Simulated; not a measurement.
# NbB2/SiC/Mg: conductance against the thickness of the layer, part 3 of 6

How fast does the current through NbB2/SiC/Mg fall with each added layer? The lower electrode is NbB2 AlB2(0001), the upper one Mg hcp(0001); the barrier is SiC wurtzite(0001) (whole bilayers). In the first transport cell, after relaxation, the nearest pair of electrode and barrier is Nb–C at 2.17 Å, along the normal, at the lower face and Mg–Si at 2.92 Å, at a slant, at the upper one. All share a net of side 3.09 Å, which strains the lower electrode by -0.6 %, the upper one by -3.1 % and the barrier by +0.0 %, against typed lattice constants near PBE's. The first steps treat the bulk electrodes alone.

PBE DFT, plane waves, PAW files (the session's first sound run).

So far. Step 4 (Relaxing the interfaces): The largest force component on a free atom ends at 0.0072 eV/Å. At one or more of this run's solves the program warned of density in the dipole ramp over its bound, where dipole, forces and levels can be off.

**5. Transmission over a wide range of energy**

This step: PBE DFT, plane waves, PAW files; ballistic transmission by layer matching between semi-infinite leads.

System of this step: NbB2/SiC/Mg. The cell holds 41 atoms: 8 Nb, 14 B, 4 C, 4 Si and 11 Mg. Cell: a = 3.090 Å, b = 3.090 Å, c = 76.258 Å, α = 90.0°, β = 90.0°, γ = 120.0°. Regions: left electrode, 22 atoms (8 Nb and 14 B); barrier, 8 atoms (4 C and 4 Si); right electrode, 11 atoms (11 Mg). Vacuum lies along c.

The relaxed core is set between ideal electrode layers (this cell holds 8 atomic planes between the electrodes; where that differs from the relaxed slab, whole periods were copied in or cut out without a new relaxation), which the solver continues as semi-infinite leads. A wide energy window on a coarse mesh (12×12) shows where the Fermi level lies against the barrier's bands; the projected density of states shows how far the metals' states reach in.

Contents of input.yaml:

```yaml
crystal:
  lattice:
    - [3.09, 0.0, 0.0]
    - [-1.545, 2.6760184977, 0.0]
    - [0.0, 0.0, 76.2584899797]
  atoms:
    - { symbol: Nb, position: [0.0, 0.0, 0.0917930581] }
    - { symbol: B, position: [0.33333333, 0.66666667, 0.1137452578] }
    - { symbol: B, position: [0.66666667, 0.33333333, 0.1137452578] }
    - { symbol: Nb, position: [0.0, 0.0, 0.1356974576] }
    - { symbol: B, position: [0.33333333, 0.66666667, 0.1576496573] }
    - { symbol: B, position: [0.66666667, 0.33333333, 0.1576496573] }
    - { symbol: Nb, position: [0.0, 0.0, 0.1796018571] }
    - { symbol: B, position: [0.33333333, 0.66666667, 0.2015540568] }
    - { symbol: B, position: [0.66666667, 0.33333333, 0.2015540568] }
    - { symbol: Nb, position: [0.0, 0.0, 0.2235062566] }
    - { symbol: B, position: [0.33333333, 0.66666667, 0.2454584564] }
    - { symbol: B, position: [0.66666667, 0.33333333, 0.2454584564] }
    - { symbol: Nb, position: [0.0, 0.0, 0.2674106561] }
    - { symbol: B, position: [0.33333333, 0.66666667, 0.2893628559] }
    - { symbol: B, position: [0.66666667, 0.33333333, 0.2893628559] }
    - { symbol: Nb, position: [0.0, 0.0, 0.3113150556] }
    - { symbol: B, position: [0.33333333, 0.66666667, 0.3332672554] }
    - { symbol: B, position: [0.66666667, 0.33333333, 0.3332672554] }
    - { symbol: Nb, position: [0.0, 0.0, 0.3552194551] }
    - { symbol: B, position: [0.33333333, 0.66666667, 0.3771716549] }
    - { symbol: B, position: [0.66666667, 0.33333333, 0.3771716549] }
    - { symbol: Nb, position: [0.0, 0.0, 0.3982194537] }
    - { symbol: C, position: [0.0, 0.0, 0.426677423] }
    - { symbol: Si, position: [0.33333333, 0.66666667, 0.434255124] }
    - { symbol: C, position: [0.33333333, 0.66666667, 0.4597609802] }
    - { symbol: Si, position: [0.0, 0.0, 0.467629147] }
    - { symbol: C, position: [0.0, 0.0, 0.492974204] }
    - { symbol: Si, position: [0.33333333, 0.66666667, 0.5008856475] }
    - { symbol: C, position: [0.33333333, 0.66666667, 0.5262612497] }
    - { symbol: Si, position: [0.0, 0.0, 0.534555223] }
    - { symbol: Mg, position: [0.33333333, 0.66666667, 0.5648325323] }
    - { symbol: Mg, position: [0.0, 0.0, 0.5993088979] }
    - { symbol: Mg, position: [0.33333333, 0.66666667, 0.6336309028] }
    - { symbol: Mg, position: [0.0, 0.0, 0.6679529077] }
    - { symbol: Mg, position: [0.33333333, 0.66666667, 0.7022749126] }
    - { symbol: Mg, position: [0.0, 0.0, 0.7365969175] }
    - { symbol: Mg, position: [0.33333333, 0.66666667, 0.7709189224] }
    - { symbol: Mg, position: [0.0, 0.0, 0.8052409273] }
    - { symbol: Mg, position: [0.33333333, 0.66666667, 0.8395629321] }
    - { symbol: Mg, position: [0.0, 0.0, 0.873884937] }
    - { symbol: Mg, position: [0.33333333, 0.66666667, 0.9082069419] }
kpoints:
  mp_grid: { grid: [12, 12, 1] }
scf:
  occupations: { method: fermi_dirac, width: 0.1 }
  max_iter: 150
hamiltonian:
  xc: pbe
output:
  transmission:
    kmesh: [12, 12]
    e_range: [-2.5, 2.5]
    de: 0.1
    leads: [[9, 12], [35, 37]]
  dos: { projected: true, e_range: [-6, 5], de: 0.05 }
  write_potential: true
  write_density: true
  volumetric_format: npy
  elf: true
```

On the command line:

```console
> dft run input.yaml --threads 4 --pin off --max-ram 10240MiB --backend cpu --events-out ev --progress --plain --runs-dir out
```

Numbers of over 12 decimals in the logs are rounded to 6 here.

The log of the run:

```text
[...]
Crystal: 41 atoms, lattice volume = 630.574 Å³
Basis set: ecut = 420 eV, 12255 PW (Γ)
Bands: 185, of which v1, the nominal top of the filled ones, is band 144 counted from 1 (143 counted from 0)
Symmetry: 6 space group operations
[...]
k-points: 19 of 144 (time reversal used)
[...]
SCF iter   1: F=—  HF=-63324.775755 eV  |F-HF|=—  |Δ(HF+E_count)|=         —  Δρ=1.06e-2  dr2=3.09e2  ethr=1.77e-3  ⟨swp⟩=15.3  Hψ=24819  notcnv=0  defer=86
[...]
SCF iter  10: F=-63324.167131 eV  HF=-63324.167131 eV  |F-HF|=1.07e-8  |Δ(HF+E_count)|=   4.21e-9  Δρ=6.37e-7  dr2=1.66e-8  ethr=3.47e-11  ⟨swp⟩=19.1  Hψ=13507  notcnv=0
SCF 1 converged in 10 iterations: F = -63324.167131 eV  dr2 = 1.66e-8
[...]
transmission: 132 of 1311 steps passed
transmission: 263 of 1311 steps passed
[...]
transmission: 1311 of 1311 steps passed
WARN: The output density's exchange-correlation potential varies sharply where the density is thin. Do not read a vacuum level from v_tot or v_xc, or from such a field of the output density. On a cell that repeats whose density bears no net charge and no dipole along the vacuum's axis use v_es (v_loc + v_h of the components); under efield.dipole_correction with no amplitude use v_es + v_field, which holds any externa [...]
SCF converged after 10 iterations
Free energy (F): -63324.167131 eV
[...]
Internal energy: -63323.677722 eV  (E = F + TS)
E sigma→0 (E₀):  -63323.922426 eV
Entropy (-TS):   -0.489409 eV (-11.937 meV/atom)
Fermi energy:    9.234849 eV
[...]
--- Band table (eV; the first three rows and the last of 19) ---
  k-point 0: bands = [... 140 lower, 8.2855, 8.2855, 8.3705, 8.3705, 8.3930, 8.6211, 8.7868, 8.7868, ... 37 higher]
  k-point 1: bands = [... 140 lower, 8.1848, 8.2565, 8.4916, 8.5171, 8.5770, 8.7272, 8.8408, 8.9309, ... 37 higher]
  k-point 2: bands = [... 140 lower, 8.2635, 8.6576, 8.6844, 8.8121, 8.9233, 9.0165, 9.0649, 9.1555, ... 37 higher]
  k-point 18: bands = [... 140 lower, 9.1866, 9.1994, 9.3042, 9.4201, 9.4759, 9.4801, 9.4856, 9.4891, ... 37 higher]
--- Transmission ---
  basis      : 73 plane waves across, 69 finite elements along
  points     : 19, standing for a mesh of 12 x 12
  energies   : 51 from -2.500000 to 2.500000 eV about the Fermi level, 0.100000 eV apart; the leads are filled to 0.000000 eV, and channels, transmission and decay are at 0.000000 eV
  crystal 0  : Nb1B2, at the sites [9, 12], period 3.3481 Å, over 23.44 Å; its Hamiltonian steps by up to 4.5 meV
    offset         : up to 0.0000 Å between an atom of the period and one for which it stands
    channels       : 1.409722e0 a spin
    conductance    : none, the energies end too early or step too widely for 300 K: set another output.transmission.e_range or a lower de, or, where they end at an eighth of basis.ecutwfc, a higher one
    slowest decay  : 0.0392 /Å at (0.3333, 0.3333)
  crystal 1  : Mg2, at the sites [35, 37], period 5.2347 Å, over 26.17 Å; its Hamiltonian steps by up to 14.1 meV
[...]
channels       : 8.402778e-1 a spin
[...]
slowest decay  : 0.0117 /Å at (0.1667, 0.1667)
  junction   : crystal 0 to crystal 1, 20.13 to 52.94 Å
    transmission   : 8.801152e-3 a spin
[...]
```

Run time: 3.3 min. Hardware: 4 threads of Arm Neoverse V2, shared host; peak memory 3.9 GiB; 13 min of CPU time.

Numbers from this step:

| Quantity | Value |
| --- | --- |
| free energy | -63324.1671 eV |
| Fermi energy | 9.235 eV |
| level to which the leads are filled | 0 eV from the Fermi level |
| transmission at the Fermi level (a spin, zone mean) | 0.008801 |
| channels of the lower lead | 1.410 |
| channels of the upper lead | 0.8403 |
| potential step in the lower lead | 4.5 meV |
| potential step in the upper lead | 14.1 meV |

One spin. Table of transmission, zone mean by energy, zero at the Fermi level:

energy (eV), transmission, zone mean and a bar:
```
    -2.50     0.0368 ####################
    -2.40     0.0424 #######################
    -2.30     0.0457 #########################
    -2.20     0.0241 ############
    -2.10     0.0289 ###############
    -2.00     0.0230 ############
    -1.80     0.0049 #
    -1.70     0.0125 #####
    -1.60     0.0269 ##############
    -1.40     0.0054 #
    -1.30     0.0080 ###
    -1.10     0.0537 ##############################
    -1.00     0.0222 ###########
    -0.90     0.0160 #######
    -0.70     0.0071 ##
    -0.60     0.0117 #####
    -0.50     0.0087 ###
    -0.30     0.0137 ######
    -0.20     0.0478 ##########################
    -0.10     0.0079 ##
     0.00     0.0088 ###
     0.10     0.0124 #####
     0.20     0.0270 ##############
     0.30     0.0274 ##############
     0.50     0.0041 
     0.60     0.0100 ####
     0.70     0.0042 
     0.90     0.0041 
     1.00     0.0040 
     1.10     0.0052 #
     1.30     0.0052 #
     1.40     0.0051 #
     1.60     0.0096 ###
     1.70     0.0053 #
     1.80     0.0039 
     2.00     0.0054 #
     2.10     0.0041 
     2.20     0.0069 ##
     2.30     0.0521 #############################
     2.40     0.0272 ##############
     2.50     0.0298 ################
```

One spin. Open channels, zone mean against energy, zero at the Fermi level:

| energy (eV) | lower lead | upper lead |
| --- | --- | --- |
| -2.50 | 0.646 | 0.840 |
| -2.30 | 0.438 | 0.840 |
| -2.20 | 0.354 | 0.840 |
| -2.00 | 0.229 | 0.861 |
| -1.80 | 0.257 | 0.917 |
| -1.60 | 0.354 | 0.965 |
| -1.50 | 0.312 | 0.965 |
| -1.30 | 0.479 | 0.965 |
| -1.10 | 0.785 | 1.09 |
| -0.90 | 0.743 | 1.01 |
| -0.80 | 0.743 | 1.01 |
| -0.60 | 1.08 | 0.799 |
| -0.40 | 1.08 | 0.812 |
| -0.30 | 1.20 | 0.840 |
| -0.10 | 1.24 | 0.840 |
| 0.00 | 1.41 | 0.840 |
| 0.10 | 1.35 | 0.882 |
| 0.30 | 1.65 | 1.01 |
| 0.40 | 1.83 | 0.979 |
| 0.60 | 1.87 | 0.854 |
| 0.80 | 2.20 | 1.27 |
| 0.90 | 2.12 | 1.35 |
| 1.10 | 1.87 | 1.35 |
| 1.30 | 2.12 | 1.23 |
| 1.50 | 1.91 | 1.19 |
| 1.60 | 1.62 | 1.23 |
| 1.80 | 1.56 | 1.19 |
| 2.00 | 1.60 | 1.30 |
| 2.20 | 1.81 | 1.30 |
| 2.30 | 2.23 | 1.38 |
| 2.50 | 2.06 | 1.47 |

Transmission over k1 and k2. At 0.0000 eV from the Fermi level.

Ten even steps from '0' (0.0000) to '9' (0.0527):
```
009229000000
390000093000
320011002300
320100010230
090100001090
000000100000
009010000109
303201000102
300320011002
300039000009
000000092290
003330003330
```
Columns: k1 (b1) from -0.5 to 0.417; rows upwards: k2 (b2) from -0.5 to 0.417.

Open channels of the lower lead over k1 and k2. At 0.0000 eV from the Fermi level.

Ten even steps from '_' (0.00) to '@' (5.00):
```
::__::====::__::::::::::
::::__==::==__::::::__::
====================::::
::==::==**::**==::==::::
::::====::****::====::::
______==****@@****==____
::::::====::****::====::
::::::==::==**::**==::==
==::::==================
::::__::::::__==::==__::
::::::::::::__::====::__
__::::==::::__::::==::::
```
Columns: k1 (b1) from -0.5 to 0.417; rows upwards: k2 (b2) from -0.5 to 0.417.

Open channels of the upper lead over k1 and k2. At 0.0000 eV from the Fermi level.

Ten even steps from '0' (0.00) to '9' (3.00):
```
603333060000
333000333090
330333303300
330333330330
630333333036
603333333330
663033333303
303303333303
300330333303
309033300033
600006033330
663336663336
```
Columns: k1 (b1) from -0.5 to 0.417; rows upwards: k2 (b2) from -0.5 to 0.417.

Projected DOS an atom over height of the atomic layer and energy from the Fermi level. Layers: Nb B2 Nb B2 Nb B2 Nb B2 Nb B2 Nb B2 Nb B2 Nb C Si C Si C Si C Si Mg Mg Mg Mg Mg Mg Mg Mg Mg Mg Mg; projections on atoms miss part of the total, and the computed bands can run out at the top of the range; a column is the mean of 3 neighbouring layers, the last of those left over.

Values in states/eV, 22 rows by 12 columns, each cell a mean:
```
0.02 0.03 0.03 0.03 0.01 0.05 0.13 0.07 0.00 0.00 0.00 0.00
0.21 0.14 0.19 0.15 0.32 0.16 0.31 0.20 0.03 0.03 0.04 0.04
0.78 0.38 0.46 0.36 0.84 0.24 0.33 0.22 0.05 0.05 0.05 0.06
0.71 0.36 0.60 0.37 0.77 0.21 0.27 0.19 0.06 0.07 0.05 0.07
1.09 0.71 1.11 0.72 1.11 0.12 0.22 0.19 0.08 0.07 0.07 0.07
0.72 0.62 1.06 0.61 0.69 0.04 0.09 0.16 0.08 0.09 0.09 0.08
0.84 0.46 0.74 0.48 0.66 0.03 0.03 0.16 0.08 0.07 0.07 0.10
1.01 0.48 0.76 0.46 0.62 0.03 0.02 0.14 0.09 0.08 0.11 0.14
0.87 0.44 0.75 0.47 0.67 0.05 0.02 0.16 0.14 0.15 0.14 0.17
0.82 0.40 0.65 0.40 0.70 0.07 0.02 0.16 0.13 0.14 0.13 0.15
0.79 0.30 0.48 0.28 0.72 0.09 0.03 0.15 0.19 0.14 0.12 0.11
0.73 0.20 0.36 0.20 0.39 0.09 0.03 0.14 0.10 0.12 0.15 0.18
0.45 0.12 0.20 0.12 0.28 0.36 0.14 0.18 0.21 0.22 0.22 0.28
0.21 0.09 0.13 0.09 0.28 0.66 0.22 0.23 0.24 0.25 0.25 0.28
0.42 0.14 0.21 0.14 0.41 0.65 0.32 0.39 0.25 0.25 0.26 0.30
0.46 0.19 0.29 0.18 0.45 0.50 0.45 0.42 0.27 0.27 0.28 0.31
0.50 0.32 0.47 0.33 0.60 0.61 0.50 0.43 0.29 0.29 0.28 0.31
0.59 0.54 0.70 0.53 0.69 0.53 0.55 0.47 0.22 0.25 0.22 0.27
0.59 0.66 0.76 0.66 0.60 0.35 0.31 0.31 0.30 0.29 0.29 0.25
0.57 0.75 0.86 0.75 0.64 0.53 0.43 0.40 0.21 0.21 0.21 0.20
0.42 0.46 0.50 0.46 0.41 0.27 0.24 0.31 0.21 0.22 0.21 0.17
0.34 0.41 0.41 0.41 0.37 0.31 0.32 0.32 0.17 0.14 0.17 0.12
```
Columns: height of the atomic layer (Å) from 8.67 to 69.3 (not evenly spaced); rows upwards: energy from the Fermi level (eV) from -6 to 5.

Valence density in the ca plane at fractional y = 0.667, with atoms of B and Si and C and Mg within 0.2 Å of it. It is the smooth field of the valence electrons, not physical close to the nuclei.

Ten even steps from '0' (0.1 e/Å³) to '9' (1.8 e/Å³), each cell a mean:
```
11111343211211343100122100001110001221000011
11111343211211354100122100001110001221000001
12211122112221121000122100012210001221000122
23321101123321110000011111246531000121112465
32231000123232100000010012489841000100124898
32231000122232100000010012489841000000135898
23321101123331110000011111247631000111112466
12221121112221121000122110012320001221000123
```
Columns run along c (16.0 Å, from fractional 0.33 to 0.54 of the cell), rows up along a (3.1 Å). Atoms in or near the plane, at fractional coordinates: B at (0.33, 0.33), B at (0.38, 0.33), Si at (0.43, 0.33), C at (0.46, 0.33), Si at (0.50, 0.33), C at (0.53, 0.33).

ELF in the ca plane at fractional y = 0.667, with atoms of B and Si and C and Mg within 0.2 Å of it. It is the smooth field of the valence electrons, not physical close to the nuclei.

Values, 5 rows by 16 columns, each cell a mean:
```
0.13 0.43 0.33 0.56 0.60 0.14 0.40 0.46 0.59 0.42 0.50 0.14 0.17 0.53 0.49 0.52
0.32 0.69 0.39 0.52 0.65 0.33 0.67 0.50 0.38 0.19 0.48 0.25 0.28 0.45 0.21 0.42
0.74 0.60 0.40 0.30 0.34 0.72 0.60 0.44 0.15 0.30 0.38 0.60 0.56 0.28 0.33 0.26
0.81 0.43 0.39 0.22 0.27 0.79 0.44 0.41 0.16 0.34 0.36 0.65 0.60 0.27 0.36 0.26
0.49 0.78 0.42 0.47 0.60 0.49 0.76 0.50 0.24 0.14 0.45 0.38 0.38 0.37 0.15 0.34
```
Columns run along c (16.0 Å, from fractional 0.44 to 0.65 of the cell), rows up along a (3.1 Å). Atoms in or near the plane, at fractional coordinates: C at (0.46, 0.33), Si at (0.50, 0.33), C at (0.53, 0.33), Mg at (0.56, 0.33), Mg at (0.63, 0.33).

Electrostatic potential energy in the ca plane at fractional y = 0.667, with atoms of B and Si and C and Mg within 0.2 Å of it. With pseudopotentials it is smooth inside the atoms' cores, unlike the true potential.

Values in eV, 5 rows by 16 columns, each cell a mean:
```
-10   3   5  -7  -1   5  -2  -6  10   8  10   8  -1   8   7  10
 -3   5   4  -1   3   4   2   0  10   3   6   8   4   9   4   5
  7  -5 -18   7   5 -25   5   9   9 -27 -15 -18  -3   9 -23 -20
  9 -11 -28   8   4 -38   4  10   8 -35 -22 -29  -9   9 -31 -28
  2   4   1   3   4   0   4   4  10  -4   1   4   4   9  -3  -2
```
Columns run along c (16.0 Å, from fractional 0.31 to 0.52 of the cell; values clipped at the 3rd and 97th percentile), rows up along a (3.1 Å). Atoms in or near the plane, at fractional coordinates: B at (0.33, 0.33), B at (0.38, 0.33), Si at (0.43, 0.33), C at (0.46, 0.33), Si at (0.50, 0.33).

At the Fermi level the transmission is 0.0088, as a zone mean for one spin on this coarse mesh. At the Fermi level the layers of this cell's barrier hold from 0.012 to 0.19 states an eV and atom. In the worse lead the potential repeats within 14 meV, which the program lets pass.

(Part 3 of 6 ends here.)

[Logs are printed without paths, hosts, clocks, repeated set-up lines and the standing remarks that a program may print on its own settings, such as how far it seeks lower states.]

[Hosts, paths, dates, database ids (printed as entryN), source tags and the programs' standing remarks are cut or masked in the printed files.]
